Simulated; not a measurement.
Two G0W0 runs on InGaP2 (zincblende [001] superlattice) (Pmm2).

The structure was built from a prototype and need not be the compound's stable phase.

```xyz
8
Lattice="3.9922 0.0000 0.0000 0.0000 3.9946 0.0000 0.0000 0.0000 11.3671" Properties=species:S:1:pos:R:3 pbc="T T T"
Ga    0.0000    0.0000    0.6648
P     1.9961    0.0000    1.9780
Ga    1.9961    1.9973    3.2894
P     0.0000    1.9973    4.5890
In    0.0000    0.0000    6.1298
P     1.9961    0.0000    7.6604
In    1.9961    1.9973    9.1889
P     0.0000    1.9973   10.7322
```

The structure was relaxed with PBEsol. The runs that relaxed it are not among those shown.

The first (start PBEsol, 4×4×2 mesh, 351 empty bands, screening to 90 eV, PAW set soft_1 files; 4 threads of Arm Neoverse N1, shared host) gave, on its mesh: starting gap 0.95 eV, G0W0 gap 1.68 eV, RPA ε∞ (mean) 18.56, 9 min.

**Question.** The second changes empty bands from 351 to 88 and screening cutoff (eV) from 90.0 to 36. What does it give?

It gave: starting gap 0.95 eV, G0W0 gap 1.62 eV, RPA ε∞ (mean) 19.23, 89 s. The G0W0 gap moves by −0.05 eV, +0.00 eV from the start and −0.05 eV from the correction. Σc changes by +0.52 eV at the valence top and +0.47 eV at the conduction bottom, and Σx − Vxc between them by +0.00 eV.

Limits: not at the basis limit; no spin-orbit coupling; coarse k mesh.

[Paths, hosts, dates, memory and timing lines, banners, echoed tables and standing remarks are left out of the program output.]

[Logs are printed without paths, hosts, clocks, repeated set-up lines and the standing remarks that a program may print on its own settings, such as how far it seeks lower states.]

[Runs of the session that timed out or met a known fault of the program may be left out.]

[Cells called generated may have been cut or substituted from an entry of the Crystallography Open Database or the Materials Project.]

[Hosts, paths, dates, database ids (printed as entryN), source tags and the programs' standing remarks are cut or masked in the printed files.]
